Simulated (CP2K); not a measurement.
# Core excitations of 2-methylthiazole

Wanted: line positions and strengths at the S L₂,₃ edge of 2-methylthiazole.

Program: CP2K 2026.2. Level of theory: linear-response TDDFT with core-valence separation, all-electron GAPW. Results are calculated unless marked as measured.

Most raw output is cut from this account.

## Step 1: The starting structure

Bond lengths: C1–C2 1.488 Å, C2–N3 1.316 Å, N3–C4 1.381 Å, C4–C5 1.377 Å, C2–S6 1.721 Å, C5–S6 1.713 Å, C1–H7 1.095 Å, C1–H8 1.095 Å, C1–H9 1.095 Å, C4–H10 1.083 Å, C5–H11 1.080 Å. Angles: C1–C2–N3 124.5°, C1–C2–S6 120.0°, N3–C2–S6 115.5°, C2–C1–H7 110.4°, C2–C1–H8 110.8°, C2–C1–H9 110.8°, H7–C1–H8 107.9°, H7–C1–H9 107.9°, H8–C1–H9 108.8°, C2–N3–C4 109.7°, N3–C4–C5 115.6°, N3–C4–H10 119.2°, C5–C4–H10 125.2°, C4–C5–S6 109.7°.

## Step 2: Relaxing the start structure

The start structure is a rough guess, built from the bonding pattern.

run.inp reads:

```
&GLOBAL
  PROJECT mol
  RUN_TYPE GEO_OPT
  PRINT_LEVEL LOW
  PREFERRED_DIAG_LIBRARY SCALAPACK
&END GLOBAL
&MOTION
  &GEO_OPT
    OPTIMIZER BFGS
    MAX_ITER 60
    MAX_FORCE 6.0E-4
    MAX_DR 6.0E-3
    RMS_DR 3.0E-3
  &END GEO_OPT
&END MOTION
&FORCE_EVAL
  &DFT
    BASIS_SET_FILE_NAME BASIS_MOLOPT_UZH
    POTENTIAL_FILE_NAME POTENTIAL_UZH
    CHARGE 0
    &MGRID
      CUTOFF 320
      REL_CUTOFF 40
    &END MGRID
    &SCF
      EPS_SCF 1.0E-6
      MAX_SCF 60
    &END SCF
    &XC
      &XC_FUNCTIONAL PBE
      &END XC_FUNCTIONAL
    &END XC
  &END DFT
  &SUBSYS
    &CELL
      ABC 13 13 13
      PERIODIC XYZ
    &END CELL
    &TOPOLOGY
      &CENTER_COORDINATES
      &END CENTER_COORDINATES
    &END TOPOLOGY
    &COORD
      C     1.941300    0.007500    0.130200
      C     0.457100    0.008300    0.027200
      N    -0.321700   -0.952900    0.477000
      C    -1.641700   -0.638900    0.221300
      C    -1.854500    0.560500   -0.421800
      S    -0.352700    1.329400   -0.720800
      H     2.289300   -0.901900    0.630700
      H     2.291800    0.866600    0.711000
      H     2.400500    0.042100   -0.862800
      H    -2.418300   -1.328400    0.528800
      H    -2.791100    1.007700   -0.720800
    &END COORD
    &KIND C
      BASIS_SET TZV2P-MOLOPT-PBE-GTH-q4
      POTENTIAL GTH-PBE-q4
    &END KIND
    &KIND N
      BASIS_SET TZV2P-MOLOPT-PBE-GTH-q5
      POTENTIAL GTH-PBE-q5
    &END KIND
    &KIND S
      BASIS_SET TZV2P-MOLOPT-PBE-GTH-q6
      POTENTIAL GTH-PBE-q6
    &END KIND
    &KIND H
      BASIS_SET TZV2P-MOLOPT-PBE-GTH-q1
      POTENTIAL GTH-PBE-q1
    &END KIND
  &END SUBSYS
&END FORCE_EVAL
```

Launch:

```
> OMP_NUM_THREADS=2 cp2k.psmp -i run.inp -o run.out
```

Run time: 4.5 min. Hardware: 2 threads of Arm Neoverse V2, shared host; peak memory 1.2 GiB.

The optimisation converged. Bond lengths (Å): C1–C2 1.496, C2–N3 1.314, C2–S6 1.750, N3–C4 1.377, C4–C5 1.372, C5–S6 1.718, C–H 1.085 to 1.099.

## Step 3: S L₂,₃ edge, PBEh(45%), aug-cc-pVDZ

One atom of each bonding pattern is excited: S6 (bonded to 2 C).

run.inp reads:

```
&GLOBAL
  PROJECT mol
  RUN_TYPE ENERGY
  PRINT_LEVEL LOW
  PREFERRED_DIAG_LIBRARY SCALAPACK
&END GLOBAL
&FORCE_EVAL
  &DFT
    BASIS_SET_FILE_NAME EMSL_BASIS_SETS
    POTENTIAL_FILE_NAME POTENTIAL
    AUTO_BASIS RI_XAS MEDIUM
    CHARGE 0
    &MGRID
      CUTOFF 300
      REL_CUTOFF 50
      NGRIDS 5
    &END MGRID
    &QS
      METHOD GAPW
    &END QS
    &POISSON
      PERIODIC NONE
      PSOLVER WAVELET
    &END POISSON
    &SCF
      SCF_GUESS ATOMIC
      EPS_SCF 1.0E-07
      MAX_SCF 60
    &END SCF
    &RELATIVISTIC
      METHOD ZORA
      ZORA_TYPE MP
      TRANSFORMATION ATOM
    &END RELATIVISTIC
    &XC
      &XC_FUNCTIONAL
        &HYB_GGA_XC_PBEH
          _BETA 0.45
        &END HYB_GGA_XC_PBEH
      &END XC_FUNCTIONAL
      &HF
        FRACTION 0.45
        &MEMORY
          MAX_MEMORY 4800
        &END MEMORY
      &END HF
    &END XC
    &XAS_TDP
      &DONOR_STATES
        DEFINE_EXCITED BY_INDEX
        ATOM_LIST 6
        STATE_TYPES 2p
        N_SEARCH 10
        LOCALIZE
      &END DONOR_STATES
      TAMM_DANCOFF T
      N_EXCITED 16
      EXCITATIONS RCS_SINGLET
      EXCITATIONS RCS_TRIPLET
      SOC
      GRID S 150 200
      &KERNEL
        RI_REGION 3
        &XC_FUNCTIONAL
          &HYB_GGA_XC_PBEH
            _BETA 0.45
          &END HYB_GGA_XC_PBEH
        &END XC_FUNCTIONAL
        &EXACT_EXCHANGE
          FRACTION 0.45
        &END EXACT_EXCHANGE
      &END KERNEL
    &END XAS_TDP
    &LOCALIZE
    &END LOCALIZE
  &END DFT
  &SUBSYS
    &CELL
      ABC 14 14 14
      PERIODIC NONE
    &END CELL
    &TOPOLOGY
      &CENTER_COORDINATES
      &END CENTER_COORDINATES
    &END TOPOLOGY
    &COORD
      C     1.961940    0.013594    0.125668
      C     0.469396    0.025440    0.021007
      N    -0.314377   -0.921380    0.484379
      C    -1.638537   -0.635797    0.236723
      C    -1.883085    0.541303   -0.424291
      S    -0.395250    1.334848   -0.753481
      H     2.267997   -0.909669    0.630628
      H     2.335094    0.871102    0.703053
      H     2.436590    0.048029   -0.864857
      H    -2.404783   -1.334295    0.566225
      H    -2.834987    0.966825   -0.725056
    &END COORD
    &KIND C
      BASIS_SET aug-cc-pVDZ
      POTENTIAL ALL
    &END KIND
    &KIND N
      BASIS_SET aug-cc-pVDZ
      POTENTIAL ALL
    &END KIND
    &KIND S
      BASIS_SET aug-cc-pVDZ
      POTENTIAL ALL
    &END KIND
    &KIND H
      BASIS_SET aug-cc-pVDZ
      POTENTIAL ALL
    &END KIND
  &END SUBSYS
&END FORCE_EVAL
```

It took 82 s on 2 threads; peak memory 2.1 GiB.

187 basis functions. The leading line of an atom is its first one with 35 % of the strongest within 2.5 eV of its lowest line over the strength cut. The first lines with a strength over 0.0003, states within 0.01 eV together:

| atom | energy (eV) | states | strength, one atom |
| --- | --- | --- | --- |
| S6 (bonded to 2 C) | 164.31 | 1 | 0.0007 |
|  | 164.39 | 1 | 0.0003 |
|  | 164.40 | 1 | 0.0016 |
|  | 164.74 | 1 | 0.0019 |
|  | 165.47 | 3 | 0.0014 |
|  | 165.84 | 1 | 0.0042 |
|  | 166.38 | 1 | 0.0010 |

Broadened with Gaussians of full width 0.5 eV, alike atoms added (oscillator strength per eV; rows of zeros left out):

| E (eV) | sum |
| --- | --- |
| 164.00 | 0.001 |
| 164.25 | 0.005 |
| 164.50 | 0.006 |
| 164.75 | 0.005 |
| 165.00 | 0.002 |
| 165.25 | 0.003 |
| 165.50 | 0.006 |
| 165.75 | 0.009 |
| 166.00 | 0.008 |
| 166.25 | 0.012 |
| 166.50 | 0.019 |
| 166.75 | 0.014 |
| 167.00 | 0.009 |
| 167.25 | 0.009 |
| 167.50 | 0.014 |
| 167.75 | 0.012 |
| 168.00 | 0.010 |
| 168.25 | 0.008 |
| 168.50 | 0.006 |
| 168.75 | 0.005 |
| 169.00 | 0.005 |
| 169.25 | 0.005 |
| 169.50 | 0.004 |
| 169.75 | 0.003 |
| 170.00 | 0.003 |
| 170.25 | 0.004 |
| 170.50 | 0.003 |

## Step 4: GW2X correction, S L₂,₃ edge

Changed: GW2X switched on. The orbitals of the earlier run with this functional and basis are copied in, so most of the SCF is skipped.

Edit run.inp of step 3 so:

```diff
@@ -25,3 +25,3 @@
     &SCF
-      SCF_GUESS ATOMIC
+      SCF_GUESS RESTART
       EPS_SCF 1.0E-07
@@ -72,2 +72,4 @@
       &END KERNEL
+      &GW2X
+      &END GW2X
     &END XAS_TDP
```

The job ended after 27 s (2 threads; peak memory 2.3 GiB; 46 s of CPU time).

The closing ENERGY line (-608.017 Ha) differs from the SCF total energy (-609.718 Ha); it is printed after the GW2X step and isn't used here.

The lowest line over the strength cut lies at 167.27 eV, against 164.31 eV (PBEh(45%), aug-cc-pVDZ).

Core ionisation energies at this level: S6 171.26/171.35/172.42 eV; the 2p½ level lies 1.11 eV above the 2p3/2 pair.

## Step 5: Another functional, S L₂,₃ edge

Changed: functional from PBEh(45%) to PBE.

Edit run.inp of step 3 so:

```diff
@@ -36,12 +36,5 @@
       &XC_FUNCTIONAL
-        &HYB_GGA_XC_PBEH
-          _BETA 0.45
-        &END HYB_GGA_XC_PBEH
+        &PBE
+        &END PBE
       &END XC_FUNCTIONAL
-      &HF
-        FRACTION 0.45
-        &MEMORY
-          MAX_MEMORY 4800
-        &END MEMORY
-      &END HF
     &END XC
@@ -64,9 +57,5 @@
         &XC_FUNCTIONAL
-          &HYB_GGA_XC_PBEH
-            _BETA 0.45
-          &END HYB_GGA_XC_PBEH
+          &PBE
+          &END PBE
         &END XC_FUNCTIONAL
-        &EXACT_EXCHANGE
-          FRACTION 0.45
-        &END EXACT_EXCHANGE
       &END KERNEL
```

The job ended after 56 s (2 threads; peak memory 1.5 GiB).

The lowest line over the strength cut lies at 155.75 eV, against 164.31 eV (PBEh(45%), aug-cc-pVDZ).

## Step 6: Another basis, S L₂,₃ edge

Changed: basis from aug-cc-pVDZ to aug-pc-1.

Edit run.inp of step 3 so:

```diff
@@ -99,3 +99,3 @@
     &KIND C
-      BASIS_SET aug-cc-pVDZ
+      BASIS_SET aug-pc-1
       POTENTIAL ALL
@@ -103,3 +103,3 @@
     &KIND N
-      BASIS_SET aug-cc-pVDZ
+      BASIS_SET aug-pc-1
       POTENTIAL ALL
@@ -107,3 +107,3 @@
     &KIND S
-      BASIS_SET aug-cc-pVDZ
+      BASIS_SET aug-pc-1
       POTENTIAL ALL
@@ -111,3 +111,3 @@
     &KIND H
-      BASIS_SET aug-cc-pVDZ
+      BASIS_SET aug-pc-1
       POTENTIAL ALL
```

It took 78 s on 2 threads; peak memory 2.2 GiB; 2.2 min of CPU time.

The lowest line over the strength cut lies at 163.69 eV, against 164.31 eV (PBEh(45%), aug-cc-pVDZ).

| atom | energy (eV) | states | strength, one atom |
| --- | --- | --- | --- |
| S6 (bonded to 2 C) | 163.69 | 1 | 0.0018 |
|  | 163.80 | 2 | 0.0006 |
|  | 163.83 | 1 | 0.0005 |
|  | 164.11 | 1 | 0.0021 |

## Step 7: A changed run, S L₂,₃ edge

In this try the input is made faulty on purpose, to show what that does.

Edit run.inp of step 3 so:

```diff
@@ -78,3 +78,3 @@
     &CELL
-      ABC 14 14 14
+      ABC 8 8 8
       PERIODIC NONE
```

It took 47 s on 2 threads; peak memory 1.4 GiB.

The input has a fault: the box is far too small for the diffuse states. The lowest line over the strength cut lies at 164.31 eV, against 164.31 eV (PBEh(45%), aug-cc-pVDZ).

| atom | energy (eV) | states | strength, one atom |
| --- | --- | --- | --- |
| S6 (bonded to 2 C) | 164.31 | 1 | 0.0005 |
|  | 164.39 | 1 | 0.0003 |
|  | 164.42 | 1 | 0.0017 |
|  | 164.74 | 1 | 0.0019 |

## Step 8: The S L₂,₃ edge level by level

| level | exact exchange (%) | S6 (eV) |
| --- | --- | --- |
| PBE | 0 | 154.7 |
| PBEh(45%) | 45 | 164.5 |
| PBEh(45%) + GW2X | 45 | 167.5 |

First maxima of the broadened partial spectra.

## Step 9: Results

```yaml
s_l_edge_leading_lines_pbeh_45_gw2x: S6 167.70 eV
```

What this shows: Lines are vertical, at one geometry, with no vibrational structure. GW2X ionisation energies and lines can be off by 1 to 2 eV either way, and a good line position may hide errors that cancel. Rydberg lines, and the discretised continuum above threshold, depend on the basis and the box.

[Logs are printed without paths, hosts, clocks, repeated set-up lines and the standing remarks that a program may print on its own settings, such as how far it seeks lower states.]

[Hosts, paths, dates, database ids (printed as entryN), source tags and the programs' standing remarks are cut or masked in the printed files.]
